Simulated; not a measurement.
# Screened interactions in ZrS2 (1H sheet)

How strongly is the local Coulomb interaction screened in ZrS2 (1H sheet)?

Method: non-magnetic PBE, then constrained RPA, plane waves, PAW.

## (1) Starting point

The cell holds 3 atoms: 1 Zr and 2 S. Its edges and angles: a = 3.575 Å, b = 3.575 Å, c = 30.263 Å, α = 90.0°, β = 90.0°, γ = 120.0°. Vacuum lies along c.

The structure was relaxed with PBE. The structure was generated from a model, not taken from a measurement. The runs that relaxed it are not among those shown. The program's search for lower electronic states was switched off, so nothing shows that the state found is the lowest. The default PAW set here is soft_2. Its files were made with PBE. The Coulomb interaction is cut off across the vacuum.

## (2) PBE bands and orbital weights

This step: DFT, PBE, plane waves, PAW.

Input file input.yaml:

```yaml
crystal:
  lattice:
    - [-3.09592184, 1.78743131, 0.0]
    - [0.0, -3.57486262, 0.0]
    - [0.0, 0.0, 30.26341314]
  atoms:
    - { symbol: Zr, position: [0.0, 0.0, 0.3124002101] }
    - { symbol: S, position: [0.3333333333, 0.6666666667, 0.3643451049] }
    - { symbol: S, position: [0.3333333333, 0.6666666667, 0.2604553153] }
  periodic: [true, true, false]
kpoints:
  mp_grid: { grid: [12, 12, 1] }
  band_path:
    path:
      - [0.0, 0.0, 0.0]
      - [0.5, 0.0, 0.0]
      - [0.33333333, 0.33333333, 0.0]
      - [0.0, 0.0, 0.0]
    npoints: 10
hamiltonian:
  xc: pbe
scf:
  occupations: { method: gaussian, width: 0.08 }
  n_extra_bands: 19
  max_iter: 150
  lower_state_search: "off"
output:
  eigenvalues: true
  forces: true
  stress: true
  fatbands: true
  write_density: true
  write_potential: true
  elf: true
  volumetric_format: npy
```

Run with:

```
$ dft run input.yaml --threads 4 --pin off --max-ram 14745MiB --backend cpu --events-out ev --progress --plain --runs-dir out
```

Numbers of over 12 decimals in the logs are rounded to 6 here.

Output:

```text
scf.n_extra_bands = 19 over 12 filled bands (N_el = 24.0): the run solves 31 bands
Engine: dft, aarch64-unknown-linux-gnu
Pseudopotentials: kind: paw
Pseudopotential: Zr, paw, valence charge 12, recommended cutoff 420 eV (normal), Zr.paw
Pseudopotential: S, paw, valence charge 6, recommended cutoff 420 eV (normal), S.paw
Functional definition: PBE
  parameter kappa = 0.804
  parameter beta = 0.066725
  exchange = pbe_x(kappa = kappa, mu = beta*pi^2/3)
  correlation = pbe_c(beta = beta)
Crystal: 3 atoms, lattice volume = 334.940 Å³
Basis set: ecut = 420 eV, 6455 PW (Γ), exchange–correlation on 48×48×432 points (8 copies of the dense FFT grid, shifted against one another)
Bands: 31, of which v1, the nominal top of the filled ones, is band 12 counted from 1 (11 counted from 0)
Symmetry: 12 space group operations
Space group: P-6m2 (ITA 187), of the structure as read, at distance tolerance 6.9e-5 Å
k-points: 19 of 144 (time reversal used)
Non-local potential: Zr, projectors of the file, l = 0: 3, l = 1: 2, l = 2: 2, l = 3: 2
Non-local potential: S, projectors of the file, l = 0: 2, l = 1: 2, l = 2: 2
PAW form: soft (Blöchl's): semilocal exchange-correlation on the pseudo side does not see the compensation charge
PAW one-centre angular grid: Zr, 590 points (default); XC on 64 Gauss nodes
PAW one-centre angular grid: S, 110 points (default); XC on 64 Gauss nodes
Initial density: superposition of atomic densities (neutral atoms: chi_scale 0, normalization atom), corrected by the library's trained network
Initial wavefunctions: pseudopotential atomic-orbital guess
Functional: x = pbe(κ = 0.804, μ = 0.219515), c = pbe(β = 0.066725)
SCF iter   1: F=—  HF=-5992.074751 eV  |F-HF|=—  |Δ(HF+E_count)|=         —  Δρ=2.13e-3  dr2=1.81e-2  ethr=1.77e-3  ⟨swp⟩=10.3  Hψ=4608  notcnv=0  defer=176
preconditioner: auto → none  [insulator: Δε(μ)=1.070 eV  Ē_g=12.573 eV  σ=0.080 eV  W_gap=1.00  n_scr=16 (ndim 8)  ℏωp=8.1 eV  f_vac=0.769  D(μ)=0.00/eV (n_scr^D=0)  ε∞_Penn≈1.4]
SCF iter   2: F=—  HF=-5992.083140 eV  |F-HF|=—  |Δ(HF+E_count)|=   8.39e-3  Δρ=1.93e-3  dr2=3.36e-2  ethr=7.53e-5  ⟨swp⟩=3.3  Hψ=1136  notcnv=0  defer=259
SCF iter   3: F=—  HF=-5992.078850 eV  |F-HF|=—  |Δ(HF+E_count)|=   4.29e-3  Δρ=8.07e-4  dr2=2.94e-3  ethr=7.53e-5  ⟨swp⟩=2.2  Hψ=539  notcnv=0  defer=259
SCF iter   4: F=—  HF=-5992.079727 eV  |F-HF|=—  |Δ(HF+E_count)|=   8.77e-4  Δρ=2.43e-4  dr2=1.45e-4  ethr=1.23e-5  ⟨swp⟩=3.3  Hψ=632  notcnv=0  defer=259
SCF iter   5: F=—  HF=-5992.079933 eV  |F-HF|=—  |Δ(HF+E_count)|=   2.05e-4  Δρ=5.51e-5  dr2=7.44e-6  ethr=6.05e-7  ⟨swp⟩=3.1  Hψ=660  notcnv=0  defer=259
SCF iter   6: F=—  HF=-5992.080021 eV  |F-HF|=—  |Δ(HF+E_count)|=   8.84e-5  Δρ=7.10e-6  dr2=3.34e-7  ethr=3.10e-8  ⟨swp⟩=3.1  Hψ=852  notcnv=0  defer=263
SCF iter   7: F=-5992.080021 eV  HF=-5992.080021 eV  |F-HF|=6.55e-8  |Δ(HF+E_count)|=   1.42e-7  Δρ=2.14e-6  dr2=5.96e-9  ethr=4.17e-10  ⟨swp⟩=31.9  Hψ=8183  notcnv=0
SCF 1 converged in 7 iterations: F = -5992.080021 eV  dr2 = 5.96e-9
  greatest PAW one-centre occupation: 0.995 electrons in one spin orbital (limit 2), on the Zr atom at site 0 (counted from 0), in its partial waves of l = 0
NSCF: frozen V_eff on 31 k-points
WARN: The input density's exchange-correlation potential varies sharply where the density is thin. Do not read a vacuum level from v_tot or v_xc, or from such a field of the output density. On a cell that repeats whose density bears no net charge and no dipole along the vacuum's axis use v_es (v_loc + v_h of the components); under efield.dipole_correction with no amplitude use v_es + v_field, which holds any external [...]
SCF converged after 7 iterations
Free energy (F): -5992.080021 eV
Harris-Foulkes:  -5992.080021 eV  (|F-HF|=6.55e-8)
Internal energy: -5992.080021 eV  (E = F + TS)
E sigma→0 (E₀):  -5992.080021 eV
Fermi energy:    -6.371298 eV
--- Per-component energies (eV) ---
  E_band       = -488.662373
  E_kinetic    = 545.968217
  E_local      = -29892.189466  (includes V_loc(G=0)·N_el)
  E_nonlocal   = 135.227952
  E_hartree    = 14588.977448
  E_xc         = -356.297403
  E_vxc        = -366.196873  (∫ρ·V_xc dr)
  E_paw        = -4153.980601  (= ΣΔE_a)
  E_vpaw       = -89.426157  (= ΣTr[D̂ρ^β])
  E_aug_tail   = 0.000027  (compensation charges beyond the density's cutoff)
  E_ewald      = 13140.213803
  E_smearing   = -0.000000  (= −TS)
  E_closure    = -0.000000  (closes the sum)
  Σ components = -5992.080021   (vs F -5992.080021, Δ=0.00e0)
--- Forces (eV/Å), atoms counted from 1 ---
  atom   1  Zr    -0.00000000    -0.00000000     0.00000000
  atom   2  S     -0.00000000    -0.00000000    -0.00003291
  atom   3  S     -0.00000000    -0.00000000     0.00003291
  max |Σ_I F_I| component: 2.96e-16 eV/Å
--- 2D stress c σ (N/m, compression-positive) ---
        0.000448       0.000000       0.000000
        0.000000       0.000448       0.000000
        0.000000       0.000000       0.000000
  P = ½ c Tr σ = 0.0004 N/m
--- Band table (eV; the first three rows and the last of 19) ---
  k-point 0: bands = [... 8 lower, -8.4203, -7.4709, -7.4709, -7.1461, -4.4216, -3.1052, -3.1052, -2.9731, ... 15 higher]
  k-point 1: bands = [... 8 lower, -8.3547, -7.7865, -7.5862, -6.9774, -4.5810, -3.1443, -3.0156, -3.0039, ... 15 higher]
  k-point 2: bands = [... 8 lower, -8.2821, -8.1761, -7.8648, -6.9145, -5.0173, -3.0998, -3.0752, -2.9777, ... 15 higher]
  k-point 18: bands = [... 8 lower, -9.3358, -9.1850, -8.2862, -7.4163, -5.2748, -3.8121, -1.7440, -1.7227, ... 15 higher]
  ° read free of the cell's end (the report's vacuum.weakly_bound_levels)
```

Elapsed: 17 s, on 4 threads of Arm Neoverse V1, shared host; peak memory 0.69 GiB; 67 s of CPU time.

Numbers from this step:

```
filled bands         : 12
gap                  : 0.9860 eV
valence top at       : k = (0.133, 0.133, 0.000)
conduction bottom at : k = (0.400, 0.000, 0.000)
least direct gap     : 1.180 eV
```

The gap is indirect, with the least direct gap 0.19 eV higher.

Electronic bands along the path, in eV, zero at the Fermi level:

| point | band 9 | band 10 | band 11 | band 12 | band 13 | band 14 | band 15 | band 16 |
| --- | --- | --- | --- | --- | --- | --- | --- | --- |
| Γ | -2.05 | -1.10 | -1.10 | -0.77 | 1.95 | 3.27 | 3.27 | 3.40 |
| halfway | -2.42 | -1.81 | -1.56 | -0.63 | 0.85 | 3.24 | 3.53 | 3.60 |
| M | -2.97 | -2.33 | -1.12 | -0.84 | 0.56 | 3.52 | 3.83 | 4.37 |
| halfway | -2.94 | -2.13 | -1.88 | -0.89 | 0.76 | 3.15 | 4.16 | 4.64 |
| K | -2.96 | -2.81 | -1.91 | -1.04 | 1.10 | 2.56 | 4.63 | 4.65 |
| halfway | -2.65 | -2.07 | -1.65 | -0.53 | 0.69 | 3.19 | 3.58 | 3.64 |
| Γ | -2.05 | -1.10 | -1.10 | -0.77 | 1.95 | 3.27 | 3.27 | 3.40 |

Of the projections kept (Zr 4d, S 3p), the largest for each band there; the rest of the weight can lie on other orbitals:

| point | band 9 | band 10 | band 11 | band 12 | band 13 | band 14 | band 15 | band 16 |
| --- | --- | --- | --- | --- | --- | --- | --- | --- |
| Γ | S 3p 0.52 | S 3p 0.68 | S 3p 0.68 | S 3p 0.99 | Zr 4d 0.65 | Zr 4d 0.66 | Zr 4d 0.66 | Zr 4d 0.51 |
| M | S 3p 0.72 | S 3p 0.61 | S 3p 0.92 | S 3p 0.89 | Zr 4d 0.64 | Zr 4d 0.94 | Zr 4d 0.83 | Zr 4d 0.52 |
| K | S 3p 0.82 | S 3p 0.72 | S 3p 0.97 | S 3p 0.78 | Zr 4d 0.84 | Zr 4d 0.88 | Zr 4d 0.68 | Zr 4d 0.47 |
| Γ | S 3p 0.52 | S 3p 0.68 | S 3p 0.68 | S 3p 0.99 | Zr 4d 0.65 | Zr 4d 0.66 | Zr 4d 0.66 | Zr 4d 0.51 |

ELF in the ca plane at fractional y = 0.667, with atoms of S within 0.2 Å of it. It is the smooth field of the valence electrons, not physical close to the nuclei.

Ten even steps from '0' (0.00) to '9' (0.93), each cell a mean:
```
00000000000000000112321121123321000000000000
00000000000000000001111122111100000000000000
00000000000000001345653111246653210000000000
00000000000000135789987312589988742000000000
00000000000001358998688523787799974200000000
00000000000001468994037524761189985210000000
00000000000001368996258523773389975200000000
00000000000000247899898513788899863100000000
00000000000000013578875211378876421000000000
```
Columns run along c (16.0 Å, from fractional 0.02 to 0.55 of the cell), rows up along a (3.6 Å). Atoms in or near the plane, at fractional coordinates: S at (0.36, 0.33), S at (0.26, 0.33).

Electrostatic potential energy in the ca plane at fractional y = 0.667, with atoms of S within 0.2 Å of it. With pseudopotentials it is smooth inside the atoms' cores, unlike the true potential.

Values in eV, 5 rows by 16 columns, each cell a mean:
```
  0   0   0   0   0   0  -1  -4 -13 -13  -4  -1   0   0   0   0
  0   0   0   0   0   0  -2  -7 -10 -10  -7  -2   0   0   0   0
  0   0   0   0   0   0 -12 -35 -10 -10 -35 -12   0   0   0   0
  0   0   0   0   0   0 -16 -38 -12 -13 -38 -16   0   0   0   0
  0   0   0   0   0   0  -4 -16  -9  -9 -16  -4   0   0   0   0
```
Columns run along c (16.0 Å, from fractional 0.02 to 0.55 of the cell; values clipped at the 3rd and 97th percentile), rows up along a (3.6 Å). Atoms in or near the plane, at fractional coordinates: S at (0.36, 0.33), S at (0.26, 0.33).

## (3) Constrained RPA: Zr d, bands c1 to c5, 6×6×1 mesh, medium accuracy

Constrained RPA screens the interaction with every transition except those inside the target bands, which a later many-body model would treat itself.

This step: constrained RPA on PBE, plane waves, PAW.

input.yaml, the sections that differ from step 2:

```yaml
kpoints:
  mp_grid: { grid: [12, 12, 1] }
output:
  crpa:
    kmesh: [6, 6, 1]
    target_bands: [c1, c5]
    projections: [{ species: Zr, l: d, shell: 4 }]
  local_orbitals:
    kmesh: [12, 12, 1]
    orbitals: [{ species: Zr, l: d, shell: 4 }]
    window: { bands: [c1, c5] }
    seedname: lo
# crystal, hamiltonian, scf: as in step 2
```

Output:

```text
[...]
Crystal: 3 atoms, lattice volume = 334.940 Å³
Basis set: ecut = 420 eV, 6455 PW (Γ)
Bands: 31, of which v1, the nominal top of the filled ones, is band 12 counted from 1 (11 counted from 0)
Symmetry: 12 space group operations
[...]
k-points: 19 of 144 (time reversal used)
[...]
SCF iter   1: F=—  HF=-5992.074869 eV  |F-HF|=—  |Δ(HF+E_count)|=         —  Δρ=2.13e-3  dr2=1.81e-2  ethr=1.77e-3  ⟨swp⟩=10.3  Hψ=4608  notcnv=0  defer=176
[...]
SCF iter   7: F=-5992.080055 eV  HF=-5992.080055 eV  |F-HF|=3.16e-8  |Δ(HF+E_count)|=   1.08e-7  Δρ=2.08e-6  dr2=5.75e-9  ethr=4.17e-10  ⟨swp⟩=20.5  Hψ=5945  notcnv=0
SCF 1 converged in 7 iterations: F = -5992.080055 eV  dr2 = 5.75e-9
[...]
NSCF: frozen V_eff on 22 k-points
[...]
cRPA screening: q 1/36
cRPA screening: q 2/36
cRPA screening: q 8/36 (q-point 3)
cRPA screening: q 14/36 (q-point 4)
cRPA screening: q 17/36 (q-point 8)
cRPA screening: q 23/36 (q-point 9)
cRPA screening: q 35/36 (q-point 15)
SCF converged after 7 iterations
Free energy (F): -5992.080055 eV
[...]
Internal energy: -5992.080055 eV  (E = F + TS)
E sigma→0 (E₀):  -5992.080055 eV
Fermi energy:    -6.371178 eV
[...]
--- Band table (eV; the first three rows and the last of 19) ---
  k-point 0: bands = [... 8 lower, -8.4202, -7.4708, -7.4708, -7.1459, -4.4215, -3.1051, -3.1051, -2.9730, ... 15 higher]
  k-point 1: bands = [... 8 lower, -8.3546, -7.7864, -7.5861, -6.9773, -4.5809, -3.1442, -3.0155, -3.0038, ... 15 higher]
  k-point 2: bands = [... 8 lower, -8.2819, -8.1760, -7.8647, -6.9143, -5.0172, -3.0997, -3.0750, -2.9775, ... 15 higher]
  k-point 18: bands = [... 8 lower, -9.3357, -9.1849, -8.2861, -7.4162, -5.2746, -3.8120, -1.7439, -1.7226, ... 15 higher]
  ° read free of the cell's end (the report's vacuum.weakly_bound_levels)
  °? not known for the slab's own: over its row's bound_up_to_ev there, or no deeper under its free states than its continued_xc_part_ev in size
--- cRPA (band scheme, projected local orbitals): target bands 13..17 (1-based), 5 Wannier function(s), 6×6×1 mesh, 34 bands' worth read of 39 solved, ecut_chi 136.0 eV, v(q+G=0) probe_charge, pair densities all_electron ---
  χ-basis size per q: N_G = 1182..1236
  window electrons = 0.0000, filled by tetrahedron_uncorrected; constrained ε̄⁻¹(q = 0, 0) head = 0.582779; min gauge Gram eig = 0.4700
  Kanamori averages over each shell's own Wannier functions (sites counted from 0, functions from 1):
    Site 0, 4D, 5 of 5 d orbitals (Wannier functions 1, 2, 3, 4, 5; wannier90's mr 1, 2, 3, 4, 5):
      screened: U = 2.5623 eV, U' = 2.1497 eV, J = 0.1989 eV
      screened d-shell averages: U_bar = F0 = 2.2322 eV, J_bar = 0.2814 eV
      screened, to within: U = 5.4e-3 eV, U' = 5.4e-3 eV, J = 3.5e-4 eV
      screened d-shell averages, to within: U_bar = 4.7e-3 eV, J_bar = 5.1e-4 eV
      bare: V = 8.9134 eV, V' = 8.2969 eV, J = 0.2975 eV
      bare d-shell averages: V_bar = F0 = 8.4202 eV, J_bar = 0.4208 eV
  Hermiticity witness max|P − P†| over intra, direct and exchange elements: 1.07e-14 eV (screened), 1.78e-15 eV (bare)
  Reality witness max|Im| over intra, direct and exchange elements: 3.03e-10 eV (screened), 5.08e-15 eV (bare)
```

The job ended after 3 min (4 threads; peak memory 1.9 GiB; 12 min of CPU time).

This step gave:

```yaml
u: 2.562 eV
u_prime_inter_orbital: 2.150 eV
j: 0.1989 eV
bare_v: 8.913 eV
bare_j: 0.2975 eV
stated_bound_on_u: 0.005302 eV
u_over_bare_v: 0.2875
electrons_in_the_window: 0
head_of_the_constrained_inverse_dielectric_matrix: 0.5828
least_eigenvalue_of_the_projection_s_overlap: 0.4700
target_functions: 5
bands_in_the_sums: 34
r_m_s_miss_of_the_model_bands: 3.74e-4 eV
width_of_the_target_bands: 4.664 eV
weight_of_the_projected_orbitals_in_the_window: 0.6710
```

On the Zr d shell, screening brings the on-site interaction from 8.9 eV down to U = 2.56 eV.

Kanamori averages over each shell's functions. Crpa shells, by row:

| site | element | shell | orbitals | U (eV) | U' (eV) | J (eV) | bare V (eV) | bare V' (eV) | bare J (eV) | bound on U (eV) |
| --- | --- | --- | --- | --- | --- | --- | --- | --- | --- | --- |
| 1 | Zr | 4D | 5 | 2.562 | 2.15 | 0.1989 | 8.913 | 8.297 | 0.2975 | 0.005302 |

Density-density elements U_iijj, eV. U matrix, by row:

| orbital | Zr1 dz2 | Zr1 dxz | Zr1 dyz | Zr1 dx2-y2 | Zr1 dxy |
| --- | --- | --- | --- | --- | --- |
| Zr1 dz2 | 2.844 | 2.263 | 2.263 | 2.17 | 2.17 |
| Zr1 dxz | 2.263 | 2.454 | 2.056 | 2.092 | 2.089 |
| Zr1 dyz | 2.263 | 2.056 | 2.454 | 2.089 | 2.092 |
| Zr1 dx2-y2 | 2.17 | 2.092 | 2.089 | 2.53 | 2.215 |
| Zr1 dxy | 2.17 | 2.089 | 2.092 | 2.215 | 2.53 |

Exchange elements U_ijji, eV. J matrix, by row:

| orbital | Zr1 dz2 | Zr1 dxz | Zr1 dyz | Zr1 dx2-y2 | Zr1 dxy |
| --- | --- | --- | --- | --- | --- |
| Zr1 dz2 | - | 0.158 | 0.158 | 0.263 | 0.263 |
| Zr1 dxz | 0.158 | - | 0.199 | 0.206 | 0.19 |
| Zr1 dyz | 0.158 | 0.199 | - | 0.19 | 0.206 |
| Zr1 dx2-y2 | 0.263 | 0.206 | 0.19 | - | 0.157 |
| Zr1 dxy | 0.263 | 0.19 | 0.206 | 0.157 | - |

Projected local orbitals of the target window. Electronic bands along the path, in eV, zero at the Fermi level; # counts the bands kept:

| point | #1 | #2 | #3 | #4 |
| --- | --- | --- | --- | --- |
| Γ | 1.95 | 3.27 | 3.27 | 3.40 |
| halfway | 0.85 | 3.24 | 3.53 | 3.60 |
| M | 0.56 | 3.52 | 3.83 | 4.37 |
| halfway | 0.76 | 3.15 | 4.16 | 4.64 |
| K | 1.10 | 2.56 | 4.63 | 4.65 |
| halfway | 0.69 | 3.19 | 3.58 | 3.64 |
| Γ | 1.95 | 3.27 | 3.27 | 3.40 |

The same for Kohn-Sham, solved directly:

| point | #1 | #2 | #3 | #4 |
| --- | --- | --- | --- | --- |
| Γ | 1.95 | 3.27 | 3.27 | 3.40 |
| M | 0.56 | 3.52 | 3.83 | 4.37 |
| K | 1.10 | 2.56 | 4.63 | 4.65 |
| Γ | 1.95 | 3.27 | 3.27 | 3.40 |

The first set of electronic bands as a text plot (rows in eV, shown from 0.5 to 3.4 only):

```
    3.3 |*******    ****          *            *****  ***  ******
    3.2 | **********               *                ************
    3.1 |                                    **
    3.0 |                           *
    2.8 |                            *
    2.7 |                             **   **
    2.6 |                               ***
    2.5 |
    2.4 |
    2.2 |
    2.1 |
    2.0 |*                                                      *
    1.9 | **                                                 ***
    1.8 |   **
    1.6 |                                                  **
    1.5 |
    1.4 |     **
    1.3 |                                                **
    1.2 |       **
    1.0 |                             *******
    0.9 |                            *                ***
    0.8 |         **               **        **
    0.7 |           **          ***                 **
    0.6 |             **********               *****
         Γ                   M           K                      Γ
```

Onsite levels, by row:

| orbital | level less Fermi level (eV) |
| --- | --- |
| Zr1 dz2 | 2.328 |
| Zr1 dxz | 4.344 |
| Zr1 dyz | 4.344 |
| Zr1 dx2-y2 | 2.754 |
| Zr1 dxy | 2.754 |

Largest distinct elements between sites. Hoppings, by row:

| from | to | cell | distance (Å) | t (eV) |
| --- | --- | --- | --- | --- |
| Zr1 dz2 | Zr1 dx2-y2 | -1 0 0 | 3.575 | 0.5052 |
| Zr1 dz2 | Zr1 dxy | 1 0 0 | 3.575 | -0.5032 |
| Zr1 dxy | Zr1 dx2-y2 | -1 -1 0 | 3.575 | -0.491 |
| Zr1 dz2 | Zr1 dxy | 0 -1 0 | 3.575 | -0.3719 |
| Zr1 dx2-y2 | Zr1 dz2 | 0 1 0 | 3.575 | -0.3663 |
| Zr1 dx2-y2 | Zr1 dxy | 0 -1 0 | 3.575 | -0.3187 |
| Zr1 dxy | Zr1 dxy | 0 -1 0 | 3.575 | 0.2474 |
| Zr1 dxz | Zr1 dxz | 0 1 0 | 3.575 | -0.2158 |
| Zr1 dyz | Zr1 dyz | -1 -1 0 | 3.575 | -0.2021 |
| Zr1 dxz | Zr1 dyz | -2 0 0 | 7.15 | -0.1764 |
| Zr1 dxz | Zr1 dxz | -1 0 0 | 3.575 | -0.1746 |
| Zr1 dyz | Zr1 dyz | 0 -1 0 | 3.575 | -0.1609 |

(Part 1 of 2 ends here.)

[Paths, hosts, dates, memory and timing lines, banners, echoed tables and standing remarks are left out of the program output.]

[Logs are printed without paths, hosts, clocks, repeated set-up lines and the standing remarks that a program may print on its own settings, such as how far it seeks lower states.]

[Runs of the session that timed out or met a known fault of the program may be left out.]

[Hosts, paths, dates, database ids (printed as entryN), source tags and the programs' standing remarks are cut or masked in the printed files.]
